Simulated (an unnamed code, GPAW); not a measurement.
# butane-1,4-diamine between two Ir chains: relaxation, then transmission at several levels

Aim: the conductance of butane-1,4-diamine between two Ir chains after relaxation, and whether geometry, basis or functional moves it most.

Program: GPAW 26.7.0 and the unnamed code. Level of theory: unnamed-code plane waves; relaxation of the junction with the lead ends held, in the first sound run; inputs show where later runs differ. Results are calculated unless marked as measured.

## (1) The structure

The cell holds 34 atoms: 16 Ir, 2 N, 12 H and 4 C. Cell: a = 9.257 Å, b = 9.000 Å, c = 44.365 Å, α = 90.0°, β = 90.0°, γ = 90.0°. Regions: left lead, 8 atoms (8 Ir); channel, 18 atoms (2 N, 12 H and 4 C); right lead, 8 atoms (8 Ir). Vacuum lies along a and b. The structure is stacked along c, and the current runs across the ab planes.

## (2) Relaxation

Transmission follows bond lengths closely, so the atoms between the held lead ends are relaxed first, from a slightly shaken start that lets symmetry break.

File input.yaml:

```yaml
crystal:
  lattice:
    - [9.2571425044, 0.0, 0.0]
    - [0.0, 9.0, 0.0]
    - [0.0, 0.0, 44.3654945588]
  atoms:
    - { symbol: Ir, position: [0.5, 0.5, 0.0259210454] }
    - { symbol: Ir, position: [0.5, 0.5, 0.0777631363] }
    - { symbol: Ir, position: [0.5, 0.5, 0.1296052272] }
    - { symbol: Ir, position: [0.5, 0.5, 0.181447318] }
    - { symbol: Ir, position: [0.5, 0.5, 0.2332894089] }
    - { symbol: Ir, position: [0.5, 0.5, 0.2851314997] }
    - { symbol: Ir, position: [0.4998706145, 0.4958075443, 0.3387141481] }
    - { symbol: Ir, position: [0.5015613824, 0.5021451554, 0.3886750812] }
    - { symbol: "N", position: [0.4170529903, 0.5011235415, 0.4320180514] }
    - { symbol: H, position: [0.3491056296, 0.5924671216, 0.4340150545] }
    - { symbol: H, position: [0.3506972868, 0.4071864685, 0.4330890901] }
    - { symbol: H, position: [0.5873717834, 0.5989613029, 0.4541252981] }
    - { symbol: H, position: [0.5934617136, 0.3990057344, 0.4548535746] }
    - { symbol: C, position: [0.5213563565, 0.4981057967, 0.4572003418] }
    - { symbol: C, position: [0.4457757982, 0.5026369854, 0.4878073153] }
    - { symbol: H, position: [0.3770594438, 0.5964645875, 0.4890782044] }
    - { symbol: H, position: [0.3787114091, 0.3998396659, 0.4893217039] }
    - { symbol: H, position: [0.6239091486, 0.4003112261, 0.5106674902] }
    - { symbol: H, position: [0.6210396322, 0.5972055568, 0.5113036403] }
    - { symbol: C, position: [0.5483057658, 0.4986695111, 0.51307067] }
    - { symbol: C, position: [0.4774421163, 0.5024604732, 0.5429577638] }
    - { symbol: H, position: [0.4116281688, 0.4046028714, 0.5458904468] }
    - { symbol: H, position: [0.4069272577, 0.603826057, 0.5454580041] }
    - { symbol: H, position: [0.6504999307, 0.4062903362, 0.5658279461] }
    - { symbol: H, position: [0.6500969135, 0.5857500968, 0.566599103] }
    - { symbol: "N", position: [0.5886737044, 0.4952365213, 0.5679022017] }
    - { symbol: Ir, position: [0.5026343147, 0.4987429573, 0.6117158012] }
    - { symbol: Ir, position: [0.5004520533, 0.4943402626, 0.6612679654] }
    - { symbol: Ir, position: [0.5, 0.5, 0.7148685003] }
    - { symbol: Ir, position: [0.5, 0.5, 0.7667105911] }
    - { symbol: Ir, position: [0.5, 0.5, 0.818552682] }
    - { symbol: Ir, position: [0.5, 0.5, 0.8703947728] }
    - { symbol: Ir, position: [0.5, 0.5, 0.9222368637] }
    - { symbol: Ir, position: [0.5, 0.5, 0.9740789546] }
kpoints:
  mp_grid: { grid: [1, 1, 2] }
hamiltonian:
  xc: pbe
scf:
  occupations: { method: fermi_dirac, width: 0.1 }
relax:
  f_tol: 0.03
  max_steps: 80
  constraints: [{ sites: [0, 1, 2, 3, 4, 5, 28, 29, 30, 31, 32, 33] }]
```

Run with:

```
$ dft run input.yaml --threads 4 --pin off --max-ram 8192MiB --backend cpu --events-out ev --progress --plain --runs-dir out
```

Numbers of over 12 decimals in the logs are rounded to 6 here.

What it wrote:

```text
Engine: dft, aarch64-unknown-linux-gnu
Pseudopotentials: kind: paw
Pseudopotential: Ir, paw, valence charge 17, recommended cutoff 420 eV (normal), Ir.paw
Pseudopotential: N, paw, valence charge 5, recommended cutoff 420 eV (normal), N.paw
Pseudopotential: H, paw, valence charge 1, recommended cutoff 420 eV (normal), H.paw
Pseudopotential: C, paw, valence charge 4, recommended cutoff 420 eV (normal), C.paw
Functional definition: PBE
  parameter kappa = 0.804
  parameter beta = 0.066725
  exchange = pbe_x(kappa = kappa, mu = beta*pi^2/3)
  correlation = pbe_c(beta = beta)
Crystal: 34 atoms, lattice volume = 3696.279 Å³
Basis set: ecut = 420 eV, 72273 PW (Γ), exchange–correlation on 128×128×600 points (8 copies of the dense FFT grid, shifted against one another)
Bands: 189, of which v1, the nominal top of the filled ones, is band 155 counted from 1 (154 counted from 0)
Symmetry: 1 space group operations
Space group: P1 (ITA 1), of the structure as read, at distance tolerance 1.5e-4 Å
k-points: 2
Non-local potential: Ir, projectors of the file, l = 0: 3, l = 1: 2, l = 2: 2, l = 3: 1
Non-local potential: N, projectors of the file, l = 0: 2, l = 1: 2, l = 2: 1
Non-local potential: H, projectors of the file, l = 0: 2, l = 1: 1
Non-local potential: C, projectors of the file, l = 0: 2, l = 1: 2, l = 2: 1
PAW form: soft (Blöchl's): semilocal exchange-correlation on the pseudo side does not see the compensation charge
PAW one-centre angular grid: Ir, 590 points (default); XC on 64 Gauss nodes
PAW one-centre angular grid: N, 110 points (default); XC on 64 Gauss nodes
PAW one-centre angular grid: H, 110 points (default); XC on 64 Gauss nodes
PAW one-centre angular grid: C, 110 points (default); XC on 64 Gauss nodes
Initial density: superposition of atomic densities (neutral atoms: chi_scale 0, normalization atom), corrected by the library's trained network
Initial wavefunctions: pseudopotential atomic-orbital guess
Functional: x = pbe(κ = 0.804, μ = 0.219515), c = pbe(β = 0.066725)
SCF iter   1: F=—  HF=-192869.912804 eV  |F-HF|=—  |Δ(HF+E_count)|=         —  Δρ=1.81e-2  dr2=1.51e2  ethr=1.77e-3  ⟨swp⟩=7.0  Hψ=1515  notcnv=0  defer=6
preconditioner: auto → LDOS  [metal: Δε(μ)=0.072 eV  Ē_g=5.064 eV  σ=0.100 eV  W_gap=0.18  n_scr=372 (ndim 8)  ℏωp=8.1 eV  f_vac=0.754  D(μ)=52.15/eV (n_scr^D=266)  β→1.0]
SCF iter   2: F=—  HF=-192868.515193 eV  |F-HF|=—  |Δ(HF+E_count)|=    1.40e0  Δρ=6.45e-3  dr2=2.88e0  ethr=1.77e-3  ⟨swp⟩=3.5  Hψ=667  notcnv=0  defer=13
SCF iter   3: F=—  HF=-192868.514177 eV  |F-HF|=—  |Δ(HF+E_count)|=   1.02e-3  Δρ=5.04e-3  dr2=1.39e0  ethr=9.30e-4  ⟨swp⟩=2.5  Hψ=664  notcnv=0  defer=13
SCF iter   4: F=—  HF=-192868.358867 eV  |F-HF|=—  |Δ(HF+E_count)|=   1.55e-1  Δρ=9.33e-4  dr2=9.84e-2  ethr=4.49e-4  ⟨swp⟩=2.0  Hψ=392  notcnv=0  defer=13
SCF iter   5: F=—  HF=-192868.356122 eV  |F-HF|=—  |Δ(HF+E_count)|=   2.75e-3  Δρ=7.71e-4  dr2=3.61e-2  ethr=3.17e-5  ⟨swp⟩=4.5  Hψ=685  notcnv=0  defer=7
SCF iter   6: F=—  HF=-192868.352534 eV  |F-HF|=—  |Δ(HF+E_count)|=   3.59e-3  Δρ=3.02e-4  dr2=8.02e-3  ethr=1.17e-5  ⟨swp⟩=2.0  Hψ=417  notcnv=0  defer=7
SCF iter   7: F=—  HF=-192868.352783 eV  |F-HF|=—  |Δ(HF+E_count)|=   2.49e-4  Δρ=1.85e-4  dr2=2.73e-3  ethr=2.59e-6  ⟨swp⟩=1.5  Hψ=379  notcnv=0  defer=7
SCF iter   8: F=—  HF=-192868.352724 eV  |F-HF|=—  |Δ(HF+E_count)|=   5.91e-5  Δρ=9.57e-5  dr2=7.73e-4  ethr=8.81e-7  ⟨swp⟩=1.5  Hψ=372  notcnv=0  defer=7
SCF iter   9: F=—  HF=-192868.352663 eV  |F-HF|=—  |Δ(HF+E_count)|=   6.05e-5  Δρ=4.48e-5  dr2=1.78e-4  ethr=2.49e-7  ⟨swp⟩=2.0  Hψ=527  notcnv=0  defer=7
SCF iter  10: F=—  HF=-192868.352677 eV  |F-HF|=—  |Δ(HF+E_count)|=   1.39e-5  Δρ=1.75e-5  dr2=2.59e-5  ethr=5.75e-8  ⟨swp⟩=2.0  Hψ=482  notcnv=0  defer=7
SCF iter  11: F=-192868.352674 eV  HF=-192868.352677 eV  |F-HF|=2.94e-6  |Δ(HF+E_count)|=   2.30e-7  Δρ=6.56e-6  dr2=3.93e-6  ethr=7.26e-9  ⟨swp⟩=4.0  Hψ=992  notcnv=0
smearing: bands 153 to 155 share 3.200 electrons (they would hold 4.000 with every lower band full and every higher one empty; bands counted from 0; each is filled to between 0.5186 and 0.5585 of a full level; at each k-point the levels lie within 1.6e-2 eV, against a smearing width of 0.1000 eV). The entropy term TS of this state is 1.7547 eV
SCF 1 converged in 11 iterations: F = -192868.352674 eV  dr2 = 3.93e-6
  greatest PAW one-centre occupation: 1.001 electrons in one spin orbital (limit 2), on the Ir atom at site 26 (counted from 0), in its partial waves of l = 1
relax step   1: F+E_penalty+E_count = -192868.35267384 eV  Δ(F+E_penalty+E_count) = +0.000e0 eV  max|allowed force component| = 2.918e0 eV/Å  Δτ_max = 0.0000 Å  (11 SCF iters, dr2 threshold 2.25e-5 eV, accepted)
Initial density: handed on by an earlier stage of this run
Initial wavefunctions: those handed on with the density
iter 1 solved again at ethr=4.08e-4 eV; its pass at ethr=3.10e-3 eV (dr2=1.26e0 eV) is discarded
SCF iter   1: F=—  HF=-192869.319362 eV  |F-HF|=—  |Δ(HF+E_count)|=         —  Δρ=7.58e-3  dr2=1.28e0  ethr=4.08e-4  ⟨swp⟩=1.0  Hψ=1712  notcnv=0  defer=4
preconditioner: auto → LDOS  [metal: Δε(μ)=0.043 eV  Ē_g=5.013 eV  σ=0.100 eV  W_gap=0.11  n_scr=372 (ndim 8)  ℏωp=8.1 eV  f_vac=0.763  D(μ)=54.64/eV (n_scr^D=298)  β→1.0]
SCF iter   2: F=—  HF=-192869.264276 eV  |F-HF|=—  |Δ(HF+E_count)|=   5.51e-2  Δρ=3.23e-3  dr2=6.80e-1  ethr=4.08e-4  ⟨swp⟩=2.0  Hψ=732  notcnv=0  defer=4
SCF iter   3: F=—  HF=-192869.142369 eV  |F-HF|=—  |Δ(HF+E_count)|=   1.22e-1  Δρ=1.27e-3  dr2=1.39e-1  ethr=2.19e-4  ⟨swp⟩=2.0  Hψ=777  notcnv=0  defer=5
SCF iter   4: F=—  HF=-192869.121763 eV  |F-HF|=—  |Δ(HF+E_count)|=   2.06e-2  Δρ=5.74e-4  dr2=3.17e-2  ethr=4.50e-5  ⟨swp⟩=2.0  Hψ=503  notcnv=0  defer=5
SCF iter   5: F=—  HF=-192869.121226 eV  |F-HF|=—  |Δ(HF+E_count)|=   5.37e-4  Δρ=3.64e-4  dr2=1.15e-2  ethr=1.02e-5  ⟨swp⟩=1.0  Hψ=373  notcnv=0  defer=5
SCF iter   6: F=—  HF=-192869.120471 eV  |F-HF|=—  |Δ(HF+E_count)|=   7.55e-4  Δρ=1.79e-4  dr2=2.39e-3  ethr=3.70e-6  ⟨swp⟩=2.0  Hψ=409  notcnv=0  defer=5
SCF iter   7: F=—  HF=-192869.120343 eV  |F-HF|=—  |Δ(HF+E_count)|=   1.28e-4  Δρ=7.49e-5  dr2=5.56e-4  ethr=7.69e-7  ⟨swp⟩=2.0  Hψ=416  notcnv=0  defer=5
SCF iter   8: F=-192869.120253 eV  HF=-192869.120331 eV  |F-HF|=7.81e-5  |Δ(HF+E_count)|=   1.17e-5  Δρ=2.76e-5  dr2=9.31e-5  ethr=3.23e-8  ⟨swp⟩=3.0  Hψ=1226  notcnv=0
SCF 2 converged in 8 iterations: F = -192869.120253 eV  dr2 = 9.31e-5
  greatest PAW one-centre occupation: 1.001 electrons in one spin orbital (limit 2), on the Ir atom at site 7 (counted from 0), in its partial waves of l = 1
[...]
relax step  23: F+E_penalty+E_count = -192870.50709557 eV  Δ(F+E_penalty+E_count) = -8.634e-7 eV  max|allowed force component| = 2.535e-2 eV/Å  Δτ_max = 0.0000 Å  (4 SCF iters, accepted)
relax step  24: F+E_penalty+E_count = -192870.50775048 eV  Δ(F+E_penalty+E_count) = -6.549e-4 eV  max|allowed force component| = 4.100e-2 eV/Å  Δτ_max = 0.0498 Å  (10 SCF iters, accepted)
relax step  25: F+E_penalty+E_count = -192870.50819916 eV  Δ(F+E_penalty+E_count) = -4.487e-4 eV  max|allowed force component| = 3.508e-2 eV/Å  Δτ_max = 0.0663 Å  (8 SCF iters, dr2 threshold 1.68e-6 eV, accepted)
relax step  26: F+E_penalty+E_count = -192870.50797162 eV  Δ(F+E_penalty+E_count) = +2.275e-4 eV  max|allowed force component| = 4.674e-2 eV/Å  Δτ_max = 0.0341 Å  (8 SCF iters, dr2 threshold 9.02e-7 eV, rejected (line search))
SCF iter   1: F=—  HF=-192870.514095 eV  |F-HF|=—  |Δ(HF+E_count)|=         —  Δρ=1.47e-3  dr2=4.00e-2  ethr=1.42e-4  ⟨swp⟩=3.0  Hψ=918  notcnv=0  defer=7
preconditioner: auto → LDOS  [metal: Δε(μ)=0.031 eV  Ē_g=4.918 eV  σ=0.100 eV  W_gap=0.08  n_scr=372 (ndim 8)  ℏωp=8.1 eV  f_vac=0.761  D(μ)=49.84/eV (n_scr^D=238)  β→1.0]
SCF iter   2: F=—  HF=-192870.514019 eV  |F-HF|=—  |Δ(HF+E_count)|=   7.67e-5  Δρ=5.09e-4  dr2=1.72e-2  ethr=1.29e-5  ⟨swp⟩=3.0  Hψ=698  notcnv=0  defer=7
SCF iter   3: F=—  HF=-192870.508439 eV  |F-HF|=—  |Δ(HF+E_count)|=   5.58e-3  Δρ=1.73e-4  dr2=1.62e-3  ethr=5.54e-6  ⟨swp⟩=3.0  Hψ=574  notcnv=0  defer=7
SCF iter   4: F=—  HF=-192870.508159 eV  |F-HF|=—  |Δ(HF+E_count)|=   2.80e-4  Δρ=5.39e-5  dr2=1.29e-4  ethr=5.23e-7  ⟨swp⟩=2.5  Hψ=554  notcnv=0  defer=7
SCF iter   5: F=—  HF=-192870.508164 eV  |F-HF|=—  |Δ(HF+E_count)|=   5.07e-6  Δρ=2.60e-5  dr2=5.32e-5  ethr=4.16e-8  ⟨swp⟩=2.0  Hψ=565  notcnv=0  defer=7
SCF iter   6: F=—  HF=-192870.508518 eV  |F-HF|=—  |Δ(HF+E_count)|=   3.53e-4  Δρ=1.43e-5  dr2=2.05e-5  ethr=1.72e-8  ⟨swp⟩=1.0  Hψ=378  notcnv=0  defer=7
SCF iter   7: F=—  HF=-192870.508518 eV  |F-HF|=—  |Δ(HF+E_count)|=   1.21e-7  Δρ=6.40e-6  dr2=2.89e-6  ethr=6.62e-9  ⟨swp⟩=1.0  Hψ=371  notcnv=0  defer=7
SCF iter   8: F=—  HF=-192870.508518 eV  |F-HF|=—  |Δ(HF+E_count)|=   4.78e-8  Δρ=2.22e-6  dr2=3.82e-7  ethr=9.34e-10  ⟨swp⟩=2.0  Hψ=403  notcnv=0  defer=7
SCF iter   9: F=-192870.508518 eV  HF=-192870.508518 eV  |F-HF|=3.26e-8  |Δ(HF+E_count)|=   6.32e-8  Δρ=9.49e-7  dr2=6.48e-8  ethr=3.23e-11  ⟨swp⟩=4.0  Hψ=1202  notcnv=0
SCF 27 converged in 9 iterations: F = -192870.508518 eV  dr2 = 6.48e-8
relax step  27: F+E_penalty+E_count = -192870.50851761 eV  Δ(F+E_penalty+E_count) = -3.185e-4 eV  max|allowed force component| = 1.117e-2 eV/Å  Δτ_max = 0.0166 Å  (9 SCF iters, accepted)
SCF converged after 9 iterations
Free energy (F): -192870.508518 eV
Harris-Foulkes:  -192870.508518 eV  (|F-HF|=3.26e-8)
Internal energy: -192868.917889 eV  (E = F + TS)
E sigma→0 (E₀):  -192869.713203 eV
Entropy (-TS):   -1.590629 eV (-46.783 meV/atom)
Fermi energy:    -2.866576 eV
--- Per-component energies (eV) ---
  E_band       = -9122.056528
  E_kinetic    = 10696.784807
  E_local      = -93963.164057  (includes V_loc(G=0)·N_el)
  E_nonlocal   = 1445.070315
  E_hartree    = 40868.340452
  E_xc         = -4633.698012
  E_vxc        = -5226.981625  (∫ρ·V_xc dr)
  E_paw        = -148250.416287  (= ΣΔE_a)
  E_vpaw       = -3810.436289  (= ΣTr[D̂ρ^β])
  E_aug_tail   = -0.015105  (compensation charges beyond the density's cutoff)
  E_ewald      = 968.179999
  E_smearing   = -1.590629  (= −TS)
  E_closure    = 0.000000  (closes the sum)
  Σ components = -192870.508518   (vs F -192870.508518, Δ=0.00e0)
--- Forces (eV/Å), atoms counted from 1 ---
  atom   1  Ir     0.03508421     0.02822922    -0.03820817
  atom   2  Ir    -0.04132769     0.02264376    -0.09575113
  atom   3  Ir     0.04627931    -0.02162238     0.01488243
  atom   4  Ir    -0.02838426     0.00670577     0.25532004
  atom   5  Ir    -0.17474994    -0.51182251    -0.20463139
  atom   6  Ir     0.21493513     0.47447917     0.48631479
  atom   7  Ir    -0.00190945     0.00058378    -0.00359908
  atom   8  Ir     0.00012522     0.00352705    -0.00253179
  atom   9  N     -0.00654303    -0.00305775     0.00810047
  atom  10  H      0.00566573    -0.00395379    -0.00266161
  atom  11  H      0.00372429     0.00518533    -0.00088202
  atom  12  H     -0.00208210    -0.00275853    -0.00029748
  atom  13  H     -0.00104255     0.00006030     0.00043905
  atom  14  C     -0.00150961     0.00169666    -0.00377687
  atom  15  C     -0.00013868    -0.00009276    -0.00092375
  atom  16  H      0.00061887    -0.00114052     0.00044629
  atom  17  H      0.00092464     0.00095484     0.00034189
  atom  18  H     -0.00110165     0.00106145    -0.00075134
  atom  19  H     -0.00054057    -0.00124903    -0.00053272
  atom  20  C      0.00022425    -0.00050910     0.00207991
  atom  21  C     -0.00046108     0.00194097     0.00168297
  atom  22  H      0.00182152     0.00100285    -0.00026145
  atom  23  H      0.00222796    -0.00310611     0.00015716
  atom  24  H     -0.00466168     0.00711698     0.00131061
  atom  25  H     -0.00697700    -0.00466385     0.00150788
  atom  26  N      0.01117178    -0.00246545    -0.00653524
  atom  27  Ir    -0.00068311    -0.00055158    -0.00000138
  atom  28  Ir     0.00052898     0.00257308     0.00468535
  atom  29  Ir    -0.20652979     0.47781050    -0.48392205
  atom  30  Ir     0.16638891    -0.51457138     0.20400991
  atom  31  Ir     0.02850403     0.00625007    -0.25526730
  atom  32  Ir    -0.04654227    -0.02094041    -0.01466760
  atom  33  Ir     0.04165354     0.02211956     0.09578857
  atom  34  Ir    -0.03464943     0.02874989     0.03811391
  max |Σ_I F_I| component: 1.86e-4 eV/Å
--- Relaxed structure (27 steps of the walk, 26 accepted, 0 SCFs on fresh bases) ---
  F+E_penalty+E_count = -192870.50851761 eV   max|allowed force component| = 1.117e-2 eV/Å
  atoms:
    - { symbol: Ir, position: [0.5, 0.5, 0.0259210454] }
    - { symbol: Ir, position: [0.5, 0.5, 0.0777631363] }
    - { symbol: Ir, position: [0.5, 0.5, 0.1296052272] }
    - { symbol: Ir, position: [0.5, 0.5, 0.181447318] }
    - { symbol: Ir, position: [0.5, 0.5, 0.2332894089] }
    - { symbol: Ir, position: [0.5, 0.5, 0.285131] }
    - { symbol: Ir, position: [0.450468, 0.360392, 0.327707] }
    - { symbol: Ir, position: [0.488235, 0.420075, 0.376613] }
    - { symbol: N, position: [0.436849, 0.391673, 0.427553] }
    - { symbol: H, position: [0.355804, 0.469087, 0.429166] }
    - { symbol: H, position: [0.386288, 0.290478, 0.426632] }
    - { symbol: H, position: [0.593478, 0.503319, 0.453624] }
    - { symbol: H, position: [0.608756, 0.307865, 0.453506] }
    - { symbol: C, position: [0.531136, 0.399766, 0.455192] }
    - { symbol: C, position: [0.449490, 0.393502, 0.485834] }
    - { symbol: H, position: [0.375776, 0.489550, 0.487130] }
    - { symbol: H, position: [0.380585, 0.293615, 0.486204] }
    - { symbol: H, position: [0.615321, 0.291025, 0.513835] }
    - { symbol: H, position: [0.624214, 0.486809, 0.512907] }
    - { symbol: C, position: [0.548514, 0.392410, 0.514203] }
    - { symbol: C, position: [0.467023, 0.400479, 0.544846] }
    - { symbol: H, position: [0.387450, 0.310354, 0.546527] }
    - { symbol: H, position: [0.406913, 0.505418, 0.546420] }
    - { symbol: H, position: [0.609389, 0.287830, 0.573410] }
    - { symbol: H, position: [0.643897, 0.465660, 0.570863] }
    - { symbol: N, position: [0.561119, 0.390205, 0.572482] }
    - { symbol: Ir, position: [0.510512, 0.420062, 0.623403] }
    - { symbol: Ir, position: [0.547358, 0.359581, 0.672297] }
    - { symbol: Ir, position: [0.5, 0.5, 0.7148685003] }
    - { symbol: Ir, position: [0.5, 0.5, 0.766711] }
    - { symbol: Ir, position: [0.5, 0.5, 0.818553] }
    - { symbol: Ir, position: [0.5, 0.5, 0.870395] }
    - { symbol: Ir, position: [0.5, 0.5, 0.922237] }
    - { symbol: Ir, position: [0.5, 0.5, 0.974079] }
```

Elapsed: 11 min, on 4 threads of Arm Neoverse V1, shared host; peak memory 6.1 GiB; 44 min of CPU time.

Relaxation path (22 of 27):

| step | energy less that of the first step (eV) | largest force component (eV/Å) |
| --- | --- | --- |
| 1 | 0.0000 | 2.9176 |
| 2 | -0.7676 | 1.2851 |
| 3 | -1.1558 | 0.8439 |
| 5 | -1.6555 | 0.5181 |
| 6 | -1.8895 | 0.3238 |
| 7 | -2.0222 | 0.2643 |
| 8 | -2.0868 | 0.0699 |
| 10 | -2.1011 | 0.0459 |
| 11 | -2.1028 | 0.0720 |
| 12 | -2.1065 | 0.0269 |
| 13 | -2.1065 | 0.0266 |
| 15 | -2.1164 | 0.1996 |
| 16 | -2.1204 | 0.2764 |
| 17 | -2.1323 | 0.1830 |
| 18 | -2.1439 | 0.0360 |
| 20 | -2.1505 | 0.1199 |
| 21 | -2.1524 | 0.0662 |
| 22 | -2.1544 | 0.0254 |
| 23 | -2.1544 | 0.0253 |
| 25 | -2.1555 | 0.0351 |
| 26 | -2.1553 | 0.0467 |
| 27 | -2.1558 | 0.0112 |

Relaxation step 26 was tried and not accepted.

The atoms that moved most (Å):

| atom | dx | dy | dz | length |
| --- | --- | --- | --- | --- |
| Ir7 | -0.457 | -1.219 | -0.488 | 1.390 |
| Ir28 | 0.434 | -1.213 | 0.489 | 1.378 |
| H24 | -0.381 | -1.066 | 0.336 | 1.181 |
| H11 | 0.329 | -1.050 | -0.286 | 1.137 |
| H10 | 0.062 | -1.110 | -0.215 | 1.133 |
| H25 | -0.057 | -1.081 | 0.189 | 1.099 |
| N9 | 0.183 | -0.985 | -0.198 | 1.021 |
| N26 | -0.255 | -0.945 | 0.203 | 1.000 |

This step gave:

| Property | Result |
| --- | --- |
| free energy | -192870.5085 eV |
| smearing term TS | 1.591 eV |
| symmetry operations | 1 |

The relaxation lowered the energy of the cell by 2.16 eV.

[end of part 1 of 4]

[Logs are printed without paths, hosts, clocks, repeated set-up lines and the standing remarks that a program may print on its own settings, such as how far it seeks lower states.]

[Hosts, paths, dates, database ids (printed as entryN), source tags and the programs' standing remarks are cut or masked in the printed files.]
